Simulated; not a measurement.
## Simulated STM of V(100)-(2x1) missing row

Wanted: filled- and empty-state images of V(100)-(2x1) missing row.

Main program and level: unnamed code; plane-wave DFT, PBE-D3(BJ), built-in PAW, in the first sound run; inputs show where later runs differ.

## Step 1: Set-up

The cell holds 9 atoms: 9 V. Cell: a = 6.040 Å, b = 3.020 Å, c = 23.040 Å, α = 90.0°, β = 90.0°, γ = 90.0°. Vacuum lies along c.

## Step 2: Relaxation

The structure is relaxed first, because levels and dipoles at a surface follow the positions of the outer atoms.

File input.yaml:

```yaml
crystal:
  lattice:
    - [6.04, 0.0, 0.0]
    - [0.0, 3.02, 0.0]
    - [0.0, 0.0, 23.04]
  atoms:
    - { symbol: V, position: [0.0, 0.0, 0.3689236111] }
    - { symbol: V, position: [0.5, 0.0, 0.3689236111] }
    - { symbol: V, position: [0.25, 0.5, 0.4344618056] }
    - { symbol: V, position: [0.75, 0.5, 0.4344618056] }
    - { symbol: V, position: [0.0, 0.0, 0.5] }
    - { symbol: V, position: [0.5, 0.0, 0.5] }
    - { symbol: V, position: [0.25, 0.5, 0.5655381944] }
    - { symbol: V, position: [0.75, 0.5, 0.5655381944] }
    - { symbol: V, position: [0.0, 0.0, 0.6310763889] }
kpoints:
  mp_grid: { grid: [5, 9, 1] }
hamiltonian:
  xc: pbe
  dispersion: d3bj
scf:
  occupations: { method: fermi_dirac, width: 0.1 }
  convergence: { dr2_threshold: 1.0e-08 }
efield:
  axis: 3
  dipole_correction: true
  ramp_position: 0.97
  ramp_width: 0.06
relax:
  f_tol: 0.015
  max_steps: 90
  constraints: [{ sites: [0, 1, 2, 3] }]
output:
  write_potential: true
  write_density: true
  volumetric_format: npy
```

The run is started by

```bash
> dft run input.yaml --threads 2 --pin off --max-ram 3072MiB --backend cpu --events-out ev --progress --plain --runs-dir out
```

Numbers of over 12 decimals in the logs are rounded to 6 here.

What it wrote:

```text
Engine: dft, aarch64-unknown-linux-gnu
Pseudopotentials: kind: paw
Pseudopotential: V, paw, valence charge 13, recommended cutoff 420 eV (normal), V.paw
Functional definition: PBE
  parameter kappa = 0.804
  parameter beta = 0.066725
  exchange = pbe_x(kappa = kappa, mu = beta*pi^2/3)
  correlation = pbe_c(beta = beta)
Crystal: 9 atoms, lattice volume = 420.268 Å³
Basis set: ecut = 420 eV, 8155 PW (Γ), exchange–correlation on 90×48×320 points (8 copies of the dense FFT grid, shifted against one another)
Bands: 71, of which v1, the nominal top of the filled ones, is band 59 counted from 1 (58 counted from 0)
Symmetry: 4 space group operations
Space group: Pmm2 (ITA 25), of the structure as read, at distance tolerance 7.5e-5 Å
k-points: 15 of 45
Non-local potential: V, projectors of the file, l = 0: 3, l = 1: 2, l = 2: 3, l = 3: 1
PAW form: soft (Blöchl's): semilocal exchange-correlation on the pseudo side does not see the compensation charge
PAW one-centre angular grid: V, 590 points (default); XC on 64 Gauss nodes
Initial density: superposition of atomic densities (neutral atoms: chi_scale 0, normalization atom), corrected by the library's trained network
Initial wavefunctions: pseudopotential atomic-orbital guess
Functional: x = pbe(κ = 0.804, μ = 0.219515), c = pbe(β = 0.066725)
SCF iter   1: F=—  HF=-26209.129481 eV  |F-HF|=—  |Δ(HF+E_count)|=         —  Δρ=1.53e-2  dr2=6.63e0  ethr=1.77e-3  p=0.042 e·Å  D=1.80e-2 V/Å  ΔV_dip=-0.41 eV  dr2_dipole=2.33e0  V_vac-E_F(+/−)=3.46/3.87 eV  ⟨swp⟩=9.9  Hψ=4635  notcnv=0
efield: sawtooth ramp at fractional position 0.9700 (set: `efield.ramp_position`, or a place that a band, a saddle search or an elastic batch's reference lends), width 0.0600; the density the first Hamiltonian is built on has a dipole p = 0.042 e·Å; the dipole correction subtracts the counter field D = 1.80e-2 V/Å, which shifts the + side's vacuum level by -0.41 eV against the − side's; the planar-averaged density in the ramp window peaks in size at 3.8e-5 e/Å³
preconditioner: auto → LDOS  [metal: Δε(μ)=0.014 eV  Ē_g=2.390 eV  σ=0.100 eV  W_gap=0.03  n_scr=66 (ndim 8)  ℏωp=12.2 eV  f_vac=0.603  D(μ)=14.61/eV (n_scr^D=124)  β→1.0]
SCF iter   2: F=—  HF=-26209.063678 eV  |F-HF|=—  |Δ(HF+E_count)|=   6.58e-2  Δρ=5.23e-3  dr2=2.58e-1  ethr=1.77e-3  p=0.025 e·Å  D=1.06e-2 V/Å  ΔV_dip=-0.24 eV  dr2_dipole=5.26e-2  V_vac-E_F(+/−)=3.54/3.79 eV  ⟨swp⟩=2.4  Hψ=1313  notcnv=0
SCF iter   3: F=—  HF=-26209.050804 eV  |F-HF|=—  |Δ(HF+E_count)|=   1.29e-2  Δρ=2.36e-3  dr2=4.70e-2  ethr=2.21e-4  p=0.030 e·Å  D=1.31e-2 V/Å  ΔV_dip=-0.30 eV  dr2_dipole=6.26e-3  V_vac-E_F(+/−)=3.50/3.80 eV  ⟨swp⟩=2.1  Hψ=1587  notcnv=0
SCF iter   4: F=—  HF=-26209.047754 eV  |F-HF|=—  |Δ(HF+E_count)|=   3.05e-3  Δρ=2.89e-4  dr2=6.33e-4  ethr=4.02e-5  p=0.032 e·Å  D=1.40e-2 V/Å  ΔV_dip=-0.32 eV  dr2_dipole=5.43e-6  V_vac-E_F(+/−)=3.50/3.82 eV  ⟨swp⟩=2.0  Hψ=1361  notcnv=0
SCF iter   5: F=—  HF=-26209.047866 eV  |F-HF|=—  |Δ(HF+E_count)|=   1.12e-4  Δρ=2.05e-4  dr2=2.47e-4  ethr=5.41e-7  p=0.034 e·Å  D=1.47e-2 V/Å  ΔV_dip=-0.34 eV  dr2_dipole=3.82e-6  V_vac-E_F(+/−)=3.49/3.83 eV  ⟨swp⟩=3.3  Hψ=2062  notcnv=0
SCF iter   6: F=—  HF=-26209.047906 eV  |F-HF|=—  |Δ(HF+E_count)|=   3.98e-5  Δρ=7.40e-5  dr2=6.10e-5  ethr=2.11e-7  p=0.035 e·Å  D=1.52e-2 V/Å  ΔV_dip=-0.35 eV  dr2_dipole=5.29e-6  V_vac-E_F(+/−)=3.49/3.84 eV  ⟨swp⟩=2.0  Hψ=1368  notcnv=0
SCF iter   7: F=—  HF=-26209.047956 eV  |F-HF|=—  |Δ(HF+E_count)|=   5.02e-5  Δρ=3.40e-5  dr2=1.02e-5  ethr=5.22e-8  p=0.037 e·Å  D=1.58e-2 V/Å  ΔV_dip=-0.36 eV  dr2_dipole=9.61e-7  V_vac-E_F(+/−)=3.49/3.85 eV  ⟨swp⟩=2.3  Hψ=1472  notcnv=0
SCF iter   8: F=—  HF=-26209.047939 eV  |F-HF|=—  |Δ(HF+E_count)|=   1.73e-5  Δρ=1.63e-5  dr2=1.70e-6  ethr=8.70e-9  p=0.037 e·Å  D=1.59e-2 V/Å  ΔV_dip=-0.37 eV  dr2_dipole=6.24e-9  V_vac-E_F(+/−)=3.49/3.85 eV  ⟨swp⟩=2.1  Hψ=1403  notcnv=0
SCF iter   9: F=—  HF=-26209.047940 eV  |F-HF|=—  |Δ(HF+E_count)|=   1.09e-6  Δρ=6.33e-6  dr2=2.40e-7  ethr=1.45e-9  p=0.037 e·Å  D=1.60e-2 V/Å  ΔV_dip=-0.37 eV  dr2_dipole=8.61e-9  V_vac-E_F(+/−)=3.49/3.85 eV  ⟨swp⟩=2.1  Hψ=1427  notcnv=0
SCF iter  10: F=—  HF=-26209.047940 eV  |F-HF|=—  |Δ(HF+E_count)|=   6.74e-8  Δρ=2.51e-6  dr2=4.79e-8  ethr=2.06e-10  p=0.037 e·Å  D=1.60e-2 V/Å  ΔV_dip=-0.37 eV  dr2_dipole=2.21e-9  V_vac-E_F(+/−)=3.49/3.85 eV  ⟨swp⟩=2.4  Hψ=1481  notcnv=0
SCF iter  11: F=-26209.047940 eV  HF=-26209.047940 eV  |F-HF|=9.32e-9  |Δ(HF+E_count)|=   2.65e-8  Δρ=8.81e-7  dr2=5.79e-9  ethr=8.55e-12  p=0.037 e·Å  D=1.60e-2 V/Å  ΔV_dip=-0.37 eV  dr2_dipole=4.53e-10  V_vac-E_F(+/−)=3.49/3.85 eV  ⟨swp⟩=11.2  Hψ=7267  notcnv=0
SCF 1 converged in 11 iterations: F = -26209.047940 eV  dr2 = 5.79e-9
  greatest PAW one-centre occupation: 1.000 electrons in one spin orbital (limit 2), on the V atom at site 4 (counted from 0), in its partial waves of l = 0
relax step   1: F+E_penalty+E_count = -26209.04793979 eV  Δ(F+E_penalty+E_count) = +0.000e0 eV  max|allowed force component| = 2.083e0 eV/Å  Δτ_max = 0.0000 Å  (11 SCF iters, accepted)
Initial density: handed on by an earlier stage of this run
Initial wavefunctions: those handed on with the density
iter 1 solved again at ethr=1.70e-3 eV; its pass at ethr=3.10e-3 eV (dr2=1.98e0 eV) is discarded
SCF iter   1: F=—  HF=-26209.491049 eV  |F-HF|=—  |Δ(HF+E_count)|=         —  Δρ=1.23e-2  dr2=2.03e0  ethr=1.70e-3  p=0.037 e·Å  D=1.60e-2 V/Å  ΔV_dip=-0.37 eV  dr2_dipole=1.36e-1  V_vac-E_F(+/−)=3.54/3.91 eV  ⟨swp⟩=1.1  Hψ=3638  notcnv=0
efield: sawtooth ramp at fractional position 0.9700 (set: `efield.ramp_position`, or a place that a band, a saddle search or an elastic batch's reference lends), width 0.0600; the density the first Hamiltonian is built on has a dipole p = 0.037 e·Å; the dipole correction subtracts the counter field D = 1.60e-2 V/Å, which shifts the + side's vacuum level by -0.37 eV against the − side's; the planar-averaged density in the ramp window peaks in size at 4.3e-6 e/Å³
preconditioner: auto → LDOS  [metal: Δε(μ)=0.006 eV  Ē_g=2.485 eV  σ=0.100 eV  W_gap=0.02  n_scr=66 (ndim 8)  ℏωp=12.2 eV  f_vac=0.607  D(μ)=14.26/eV (n_scr^D=116)  β→1.0]
SCF iter   2: F=—  HF=-26209.439601 eV  |F-HF|=—  |Δ(HF+E_count)|=   5.14e-2  Δρ=7.65e-3  dr2=6.10e-1  ethr=1.70e-3  p=0.055 e·Å  D=2.35e-2 V/Å  ΔV_dip=-0.54 eV  dr2_dipole=1.55e-2  V_vac-E_F(+/−)=3.31/3.85 eV  ⟨swp⟩=3.1  Hψ=1716  notcnv=0
[...]
SCF iter  11: F=-26209.537826 eV  HF=-26209.537826 eV  |F-HF|=2.55e-9  |Δ(HF+E_count)|=   1.93e-8  Δρ=7.64e-7  dr2=6.84e-9  ethr=8.55e-12  p=0.024 e·Å  D=1.02e-2 V/Å  ΔV_dip=-0.23 eV  dr2_dipole=2.18e-9  V_vac-E_F(+/−)=3.60/3.84 eV  ⟨swp⟩=10.5  Hψ=7077  notcnv=0
SCF 3 converged in 11 iterations: F = -26209.537826 eV  dr2 = 6.84e-9
relax step   3: F+E_penalty+E_count = -26209.53782610 eV  Δ(F+E_penalty+E_count) = -1.555e-1 eV  max|allowed force component| = 2.169e-1 eV/Å  Δτ_max = 0.1991 Å  (11 SCF iters, accepted)
[...]
relax step   4: F+E_penalty+E_count = -26209.54650887 eV  Δ(F+E_penalty+E_count) = -8.683e-3 eV  max|allowed force component| = 6.884e-2 eV/Å  Δτ_max = 0.0459 Å  (10 SCF iters, accepted)
[...]
relax step   5: F+E_penalty+E_count = -26209.54764666 eV  Δ(F+E_penalty+E_count) = -1.138e-3 eV  max|allowed force component| = 2.283e-2 eV/Å  Δτ_max = 0.0102 Å  (9 SCF iters, accepted)
[...]
relax step   6: F+E_penalty+E_count = -26209.54767094 eV  Δ(F+E_penalty+E_count) = -2.428e-5 eV  max|allowed force component| = 1.759e-2 eV/Å  Δτ_max = 0.0057 Å  (7 SCF iters, accepted)
SCF iter   1: F=—  HF=-26209.547771 eV  |F-HF|=—  |Δ(HF+E_count)|=         —  Δρ=2.69e-4  dr2=1.31e-3  ethr=6.35e-6  p=0.022 e·Å  D=9.36e-3 V/Å  ΔV_dip=-0.22 eV  dr2_dipole=1.41e-4  V_vac-E_F(+/−)=3.62/3.84 eV  ⟨swp⟩=1.9  Hψ=1413  notcnv=0
efield: sawtooth ramp at fractional position 0.9700 (set: `efield.ramp_position`, or a place that a band, a saddle search or an elastic batch's reference lends), width 0.0600; the density the first Hamiltonian is built on has a dipole p = 0.022 e·Å; the dipole correction subtracts the counter field D = 9.36e-3 V/Å, which shifts the + side's vacuum level by -0.22 eV against the − side's; the planar-averaged density in the ramp window peaks in size at 4.4e-6 e/Å³
preconditioner: auto → LDOS  [metal: Δε(μ)=0.012 eV  Ē_g=2.550 eV  σ=0.100 eV  W_gap=0.03  n_scr=66 (ndim 8)  ℏωp=12.2 eV  f_vac=0.615  D(μ)=13.24/eV (n_scr^D=94)  β→1.0]
SCF iter   2: F=—  HF=-26209.547720 eV  |F-HF|=—  |Δ(HF+E_count)|=   5.17e-5  Δρ=1.54e-4  dr2=1.92e-4  ethr=1.12e-6  p=0.022 e·Å  D=9.33e-3 V/Å  ΔV_dip=-0.21 eV  dr2_dipole=1.10e-5  V_vac-E_F(+/−)=3.62/3.84 eV  ⟨swp⟩=1.3  Hψ=1236  notcnv=0
SCF iter   3: F=—  HF=-26209.547731 eV  |F-HF|=—  |Δ(HF+E_count)|=   1.10e-5  Δρ=5.78e-5  dr2=2.72e-5  ethr=1.64e-7  p=0.022 e·Å  D=9.37e-3 V/Å  ΔV_dip=-0.22 eV  dr2_dipole=2.55e-7  V_vac-E_F(+/−)=3.62/3.84 eV  ⟨swp⟩=2.0  Hψ=1338  notcnv=0
SCF iter   4: F=—  HF=-26209.547730 eV  |F-HF|=—  |Δ(HF+E_count)|=   7.34e-7  Δρ=8.89e-6  dr2=4.66e-7  ethr=2.32e-8  p=0.022 e·Å  D=9.36e-3 V/Å  ΔV_dip=-0.22 eV  dr2_dipole=1.87e-10  V_vac-E_F(+/−)=3.62/3.84 eV  ⟨swp⟩=2.1  Hψ=1391  notcnv=0
SCF iter   5: F=—  HF=-26209.547701 eV  |F-HF|=—  |Δ(HF+E_count)|=   2.86e-5  Δρ=4.01e-6  dr2=9.83e-8  ethr=3.98e-10  p=0.022 e·Å  D=9.35e-3 V/Å  ΔV_dip=-0.22 eV  dr2_dipole=2.45e-10  V_vac-E_F(+/−)=3.62/3.84 eV  ⟨swp⟩=3.0  Hψ=1750  notcnv=0
SCF iter   6: F=—  HF=-26209.547701 eV  |F-HF|=—  |Δ(HF+E_count)|=   5.43e-8  Δρ=2.39e-6  dr2=4.49e-8  ethr=8.40e-11  p=0.022 e·Å  D=9.35e-3 V/Å  ΔV_dip=-0.22 eV  dr2_dipole=4.46e-12  V_vac-E_F(+/−)=3.62/3.84 eV  ⟨swp⟩=2.0  Hψ=1226  notcnv=0
SCF iter   7: F=—  HF=-26209.547701 eV  |F-HF|=—  |Δ(HF+E_count)|=   2.23e-8  Δρ=1.33e-6  dr2=1.46e-8  ethr=3.84e-11  p=0.022 e·Å  D=9.35e-3 V/Å  ΔV_dip=-0.22 eV  dr2_dipole=9.45e-13  V_vac-E_F(+/−)=3.62/3.84 eV  ⟨swp⟩=1.3  Hψ=1070  notcnv=0
SCF iter   8: F=-26209.547701 eV  HF=-26209.547701 eV  |F-HF|=7.79e-10  |Δ(HF+E_count)|=   1.99e-9  Δρ=3.28e-7  dr2=8.60e-10  ethr=8.55e-12  p=0.022 e·Å  D=9.35e-3 V/Å  ΔV_dip=-0.22 eV  dr2_dipole=1.71e-11  V_vac-E_F(+/−)=3.62/3.84 eV  ⟨swp⟩=9.3  Hψ=6442  notcnv=0
SCF 7 converged in 8 iterations: F = -26209.547701 eV  dr2 = 8.60e-10
relax step   7: F+E_penalty+E_count = -26209.54770142 eV  Δ(F+E_penalty+E_count) = -3.049e-5 eV  max|allowed force component| = 1.413e-3 eV/Å  Δτ_max = 0.0021 Å  (8 SCF iters, accepted)
NSCF: frozen V_eff on 15 k-points
the search or the solves at the SCF's close seem to have found levels that the self-consistency loop had missed (the run counts 1). By its estimate they hold 3.90e-9 electrons. The energies and the density leave them out; if the run goes on with those levels, later outputs use occupations computed again with them
WARN: The output density's exchange-correlation potential varies sharply where the density is thin. Do not read a vacuum level from v_tot or v_xc, or from such a field of the output density. On a cell that repeats whose density bears no net charge and no dipole along the vacuum's axis use v_es (v_loc + v_h of the components); under efield.dipole_correction with no amplitude use v_es + v_field, which holds any externa [...]
SCF converged after 8 iterations
Free energy (F): -26209.547701 eV
Harris-Foulkes:  -26209.547701 eV  (|F-HF|=7.79e-10)
Internal energy: -26209.098281 eV  (E = F + TS)
E sigma→0 (E₀):  -26209.322991 eV
Entropy (-TS):   -0.449420 eV (-49.936 meV/atom)
Fermi energy:    2.303086 eV
Dipole field:    D = 0.009345 V/Å  (p = 0.021705 e·Å, saw-weighted, corrected)
Work function:   Φ+ = 3.6229 eV   Φ− = 3.8382 eV
Levels:          The Fermi level and band energies are counted from a zero that moves with the ramp; work functions are not
--- Per-component energies (eV) ---
  E_band       = -2988.005985
  E_kinetic    = 3013.855638
  E_local      = -141891.191535  (includes V_loc(G=0)·N_el)
  E_nonlocal   = -400.067631
  E_hartree    = 69775.169772
  E_xc         = -1164.599581
  E_vxc        = -1475.502357  (∫ρ·V_xc dr)
  E_paw        = -10018.368684  (= ΣΔE_a)
  E_vpaw       = -1785.916258  (= ΣTr[D̂ρ^β])
  E_aug_tail   = 0.002382  (compensation charges beyond the density's cutoff)
  E_efield     = 0.000101  (sawtooth field / dipole correction)
  E_vefield    = 0.474940  (∫n·V_field dr)
  E_ewald      = 54480.029241
  E_disp       = -3.927984  (pairwise vdW)
  E_smearing   = -0.449420  (= −TS)
  E_closure    = -0.000000  (closes the sum)
  Σ components = -26209.547701   (vs F -26209.547701, Δ=0.00e0)
--- Forces (eV/Å), atoms counted from 1 ---
  atom   1  V      0.00000000     0.00000000     1.16352158
  atom   2  V      0.00000000     0.00000000     1.23074887
  atom   3  V      0.16517953     0.00000000    -1.19739604
  atom   4  V     -0.16517953     0.00000000    -1.19739604
  atom   5  V      0.00000000     0.00000000     0.00141307
  atom   6  V      0.00000000     0.00000000    -0.00012866
  atom   7  V      0.00001630     0.00000000     0.00009302
  atom   8  V     -0.00001630     0.00000000     0.00009302
  atom   9  V      0.00000000     0.00000000    -0.00093605
  max |Σ_I F_I| component: 1.28e-5 eV/Å
--- Band table (eV; the first three rows and the last of 15) ---
  k-point 0: bands = [... 55 lower, 2.3020, 2.3266, 2.4914, 2.5458, 2.5537, 2.5750, 2.6893, 2.6901, ... 8 higher]
  k-point 1: bands = [... 55 lower, 2.2099, 2.3223, 2.3857, 2.5523, 2.5724, 2.6856, 2.7252, 2.8115, ... 8 higher]
  k-point 2: bands = [... 55 lower, 1.9713, 1.9741, 2.1643, 2.3805, 2.5733, 2.6269, 2.7504, 2.8198, ... 8 higher]
  k-point 14: bands = [... 55 lower, 1.8042, 1.9788, 2.0397, 2.1274, 2.1923, 2.5996, 2.7582, 2.8172, ... 8 higher]
--- Relaxed structure (7 steps of the walk, 7 accepted, 0 SCFs on fresh bases) ---
  F+E_penalty+E_count = -26209.54770142 eV   max|allowed force component| = 1.413e-3 eV/Å
  atoms:
    - { symbol: V, position: [0.0, 0.0, 0.3689236111] }
    - { symbol: V, position: [0.500000, 0.0, 0.3689236111] }
    - { symbol: V, position: [0.250000, 0.500000, 0.434462] }
    - { symbol: V, position: [0.75, 0.500000, 0.434462] }
    - { symbol: V, position: [0.0, 0.0, 0.493754] }
    - { symbol: V, position: [0.500000, 0.0, 0.497398] }
    - { symbol: V, position: [0.241078, 0.500000, 0.560208] }
    - { symbol: V, position: [0.758922, 0.500000, 0.560208] }
    - { symbol: V, position: [0.0, 0.0, 0.612057] }
```

Run time: 2.4 min. Hardware: 2 threads of Arm Neoverse V2, shared host; peak memory 0.86 GiB; 4.7 min of CPU time.

This run has no spin polarisation, although V can carry a moment.

The steps of the relaxation:

```tsv
step	energy less that of the first step (eV)	largest force component (eV/Å)
1	0.0000	2.0834
2	-0.3344	1.0936
3	-0.4899	0.2169
4	-0.4986	0.0688
5	-0.4997	0.0228
6	-0.4997	0.0176
7	-0.4998	0.0014
```

The run keeps the 4 symmetry operations that it works with, so distortions that break them were not tested.

The atoms that moved most (Å):

```tsv
atom	dx	dy	dz	length
V9	0.000	0.000	-0.438	0.438
V5	0.000	0.000	-0.144	0.144
V8	0.054	0.000	-0.123	0.134
V7	-0.054	0.000	-0.123	0.134
V6	0.000	0.000	-0.060	0.060
```

This step gave:

```yaml
energy_at_zero_smearing: -26209.3230 eV
work_function_upper_face: 3.623 eV
work_function_lower_face: 3.838 eV
dipole_along_the_normal: 0.02170 e·Å
step_between_the_vacuum_levels: -0.2153 eV
```

The relaxation took 7 steps and lowered the energy by 0.50 eV; the largest force on the free atoms ends at 0.0014 eV/Å.

The work function of the upper face is 3.62 eV.

[end of part 1 of 3]

[Logs are printed without paths, hosts, clocks, repeated set-up lines and the standing remarks that a program may print on its own settings, such as how far it seeks lower states.]

[Hosts, paths, dates, database ids (printed as entryN), source tags and the programs' standing remarks are cut or masked in the printed files.]
